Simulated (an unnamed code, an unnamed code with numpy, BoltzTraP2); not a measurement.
# GeBr2 (invented, fluorite type): deformation potentials from strained cells, part 2 of 2

Wanted: volume and shear deformation potentials of GeBr2 (invented, fluorite type), with elastic constants from the same runs. The cell was relaxed beforehand at this level; its volume lies 27.2 % over that of the starting entry.

unnamed code; DFT PBE, scalar-relativistic, plane waves, PAW.

So far. Step 6 (Strained cell: along z, +0.5 %): At this level the gap is 1.82 eV on the k-mesh of the self-consistent run, which can miss the band edges. Step 7 (Strained cell: along z, -0.5 %): The run ends at a pressure of 0.19 GPa.

## 8. Strained cell: shear along [111], +0.5 % (continued)

From the run's Fermi level; bands 1 to 14 are filled. Levels at the listed points:

| k1 | k2 | k3 | band 12 (eV) | band 13 (eV) | band 14 (eV) | band 15 (eV) | band 16 (eV) | band 17 (eV) |
| --- | --- | --- | --- | --- | --- | --- | --- | --- |
| 0 | 0.2591 | 0.2591 | -2.282 | -1.714 | -1.671 | 0.8686 | 2.423 | 2.463 |
| 0.2591 | 0 | 0.2591 | -2.282 | -1.714 | -1.671 | 0.8686 | 2.423 | 2.463 |
| 0.2591 | 0.2591 | 0 | -2.282 | -1.714 | -1.671 | 0.8686 | 2.423 | 2.463 |
| 0 | 0.5 | 0.5 | -1.317 | -1.28 | -0.9192 | 1.09 | 3.332 | 3.335 |
| 0.5 | 0 | 0.5 | -1.317 | -1.28 | -0.9192 | 1.09 | 3.332 | 3.335 |
| 0.5 | 0.5 | 0 | -1.317 | -1.28 | -0.9192 | 1.09 | 3.332 | 3.335 |

## 9. Strained cell: shear along [111], -0.5 %

The opposite sign, so that central differences cancel the even orders.

The cell differs from the one that the last finished run ended in (a 4.975 → 4.925 Å, b 4.975 → 4.925 Å, c 4.975 → 4.925 Å, α 59.3 → 60.7°, β 59.3 → 60.7°, γ 59.3 → 60.7°).

Input file input.yaml:

```yaml
crystal:
  lattice:
    - [-0.0350000681, 3.482506775, 3.482506775]
    - [3.482506775, -0.0350000681, 3.482506775]
    - [3.482506775, 3.482506775, -0.0350000681]
  atoms:
    - { symbol: Ge, position: [0.0, 0.0, 0.0] }
    - { symbol: Br, position: [0.25, 0.25, 0.25] }
    - { symbol: Br, position: [0.75, 0.75, 0.75] }
kpoints:
  mp_grid: { grid: [6, 6, 6] }
hamiltonian:
  xc: pbe
scf:
  occupations: { method: gaussian, width: 0.01 }
  n_extra_bands: 6
output:
  forces: true
  stress: true
  eigenvalues: true
  eigenstates:
    kpoints:
      - [0.0, 0.259130882, 0.259130882]
      - [0.259130882, 0.0, 0.259130882]
      - [0.259130882, 0.259130882, 0.0]
      - [0.0, 0.5, 0.5]
      - [0.5, 0.0, 0.5]
      - [0.5, 0.5, 0.0]
  write_potential: true
  volumetric_format: npy
relax:
  adjacent_minimum: "off"
  f_tol: 0.002
  max_steps: 30
```

The run is started by

```bash
dft run input.yaml --threads 2 --pin off --max-ram 5120MiB --backend cpu --events-out ev --progress --plain --runs-dir out
```

Numbers of over 12 decimals in the logs are rounded to 6 here.

Output:

```text
[...]
Crystal: 3 atoms, lattice volume = 85.744 Å³
Basis set: ecut = 420 eV, 1669 PW (Γ), exchange–correlation on 72×72×72 points (8 copies of the dense FFT grid, shifted against one another)
Bands: 20, of which v1, the nominal top of the filled ones, is band 14 counted from 1 (13 counted from 0)
Symmetry: 12 space group operations
[...]
k-point 31: bands = [... 10 lower, 1.2909, 2.0176, 2.0176, 3.6190, 7.3861, 7.3861, 7.9663, 11.8032, ... 2 higher]
--- Relaxed structure (3 steps of the walk, 3 accepted, 0 SCFs on fresh bases) ---
  F+E_penalty+E_count = -9862.47227723 eV   max|allowed force component| = 4.910e-4 eV/Å
  atoms:
    - { symbol: Ge, position: [0, 0, 0] }
    - { symbol: Br, position: [0.250489, 0.250489, 0.250489] }
    - { symbol: Br, position: [0.749511, 0.749511, 0.749511] }
[key lines of the parts left out:]
SCF converged after 2 iterations
Free energy (F): -9862.472277 eV
Fermi energy:    4.828984 eV
P = ⅓ Tr σ = 0.0035 GPa (0.035 kbar)
```

It took 5.8 s on 2 threads of Arm Neoverse V1, shared host; peak memory 0.37 GiB; 11 s of CPU time.

From the run's Fermi level; bands 1 to 14 are filled. Levels at the listed points:

| k1 | k2 | k3 | band 12 (eV) | band 13 (eV) | band 14 (eV) | band 15 (eV) | band 16 (eV) | band 17 (eV) |
| --- | --- | --- | --- | --- | --- | --- | --- | --- |
| 0 | 0.2591 | 0.2591 | -2.281 | -1.714 | -1.671 | 0.8686 | 2.422 | 2.464 |
| 0.2591 | 0 | 0.2591 | -2.281 | -1.714 | -1.671 | 0.8686 | 2.422 | 2.464 |
| 0.2591 | 0.2591 | 0 | -2.281 | -1.714 | -1.671 | 0.8686 | 2.422 | 2.464 |
| 0 | 0.5 | 0.5 | -1.316 | -1.281 | -0.9191 | 1.09 | 3.332 | 3.335 |
| 0.5 | 0 | 0.5 | -1.316 | -1.281 | -0.9191 | 1.09 | 3.332 | 3.335 |
| 0.5 | 0.5 | 0 | -1.316 | -1.281 | -0.9191 | 1.09 | 3.332 | 3.335 |

## 10. Deformation potentials

Levels of different cells share no zero. Differences between bands need none; single edges are taken against the potential at the nuclei and a deep semicore band.

This step: DFT PBE, scalar-relativistic, plane waves, PAW (unnamed code with numpy post-processing).

This step gave:

```yaml
bulk_modulus: 37.2 GPa
conduction_volume_potential: 1.764 eV, from the deepest semicore band
valence_volume_potential: 1.663 eV, from the deepest semicore band
c11: 84.2 GPa
c12: 13.7 GPa
c44: -0.4 GPa
u_of_the_delta_valleys: 3.306 eV, Herring-Vogt Xi_u of that conduction valley
volume_deformation_potential_of_the_gap: 0.102 eV, dE_gap/dlnV
pressure_coefficient_of_the_gap: -2.7 meV/GPa
```

Central differences at +-0.005; hydro per unit volume strain; trig: xy = yz = xz; mean over a degenerate set; potential at the nuclei: smooth potential under a Gaussian of 0.2 Å, mean over atoms; neither reference gives absolute potentials. Deformation, by row:

| strain | band | point | kx (Å⁻¹) | ky (Å⁻¹) | kz (Å⁻¹) | dE/d(strain), from the electrostatic potential at the nuclei (eV) | the same from the deepest semicore band (eV) | lowest branch less the mean (eV) | highest branch less the mean (eV) |
| --- | --- | --- | --- | --- | --- | --- | --- | --- | --- |
| hydro | conduction | Γ-X 0.52 | 0.465 | 0 | 0 | -0.745 | 1.764 | - | - |
| hydro | valence | X | -0.898 | 0 | 0 | -0.846 | 1.663 | - | - |
| zz | conduction | Γ-X 0.52 | 0.465 | 0 | 0 | -1.85 | 0.666 | - | - |
| zz | conduction | Γ-X 0.52 | 0 | 0 | 0.465 | 1.456 | 3.972 | - | - |
| zz | valence | X | -0.898 | 0 | 0 | 1.59 | 4.106 | - | - |
| zz | valence | X | 0 | 0 | -0.898 | -5.719 | -3.203 | - | - |
| trig | conduction | Γ-X 0.52 | 0.465 | 0 | 0 | 0.005 | -0.056 | - | - |
| trig | valence | X | -0.898 | 0 | 0 | -0.016 | -0.076 | - | - |

One per cent more volume, by uniform scaling, moves the gap of 1.79 eV by +1 meV.

## 11. Summary of results

```json
{
  "bulk modulus": "37.2 GPa",
  "conduction volume potential": "1.764 eV, from the deepest semicore band",
  "valence volume potential": "1.663 eV, from the deepest semicore band",
  "C11": "84.2 GPa",
  "C12": "13.7 GPa",
  "C44": "-0.4 GPa",
  "Ξu of the Δ valleys": "3.306 eV, Herring-Vogt Xi_u of that conduction valley",
  "volume deformation potential of the gap": "0.102 eV, dE_gap/dlnV",
  "pressure coefficient of the gap": "-2.7 meV/GPa"
}
```

In words: The gap changes by 0.10 eV per unit of uniform volume strain, and by -3 meV per GPa of hydrostatic pressure. The gap hardly moves with uniform scaling of the cell. A stretch along a cube axis splits the equivalent conduction valleys, which repopulates them and changes the conductivity mass. Differences between bands need no reference. Shifts of a single edge depend on the reference, and neither one used here is absolute. Spin–orbit coupling is left out, which can shift and split bands of the heavier elements. The structure was built on a prototype and is not known to exist; its stability against other structures was not tested. A zone-centre mode is imaginary: this structure is unstable and would distort. An elastic constant combination is negative: this structure is mechanically unstable.

[Launcher and loader lines and one remark on files are left out of these logs.]

[Logs are printed without paths, hosts, clocks, repeated set-up lines and the standing remarks that a program may print on its own settings, such as how far it seeks lower states.]

[Hosts, paths, dates, database ids (printed as entryN), source tags and the programs' standing remarks are cut or masked in the printed files.]
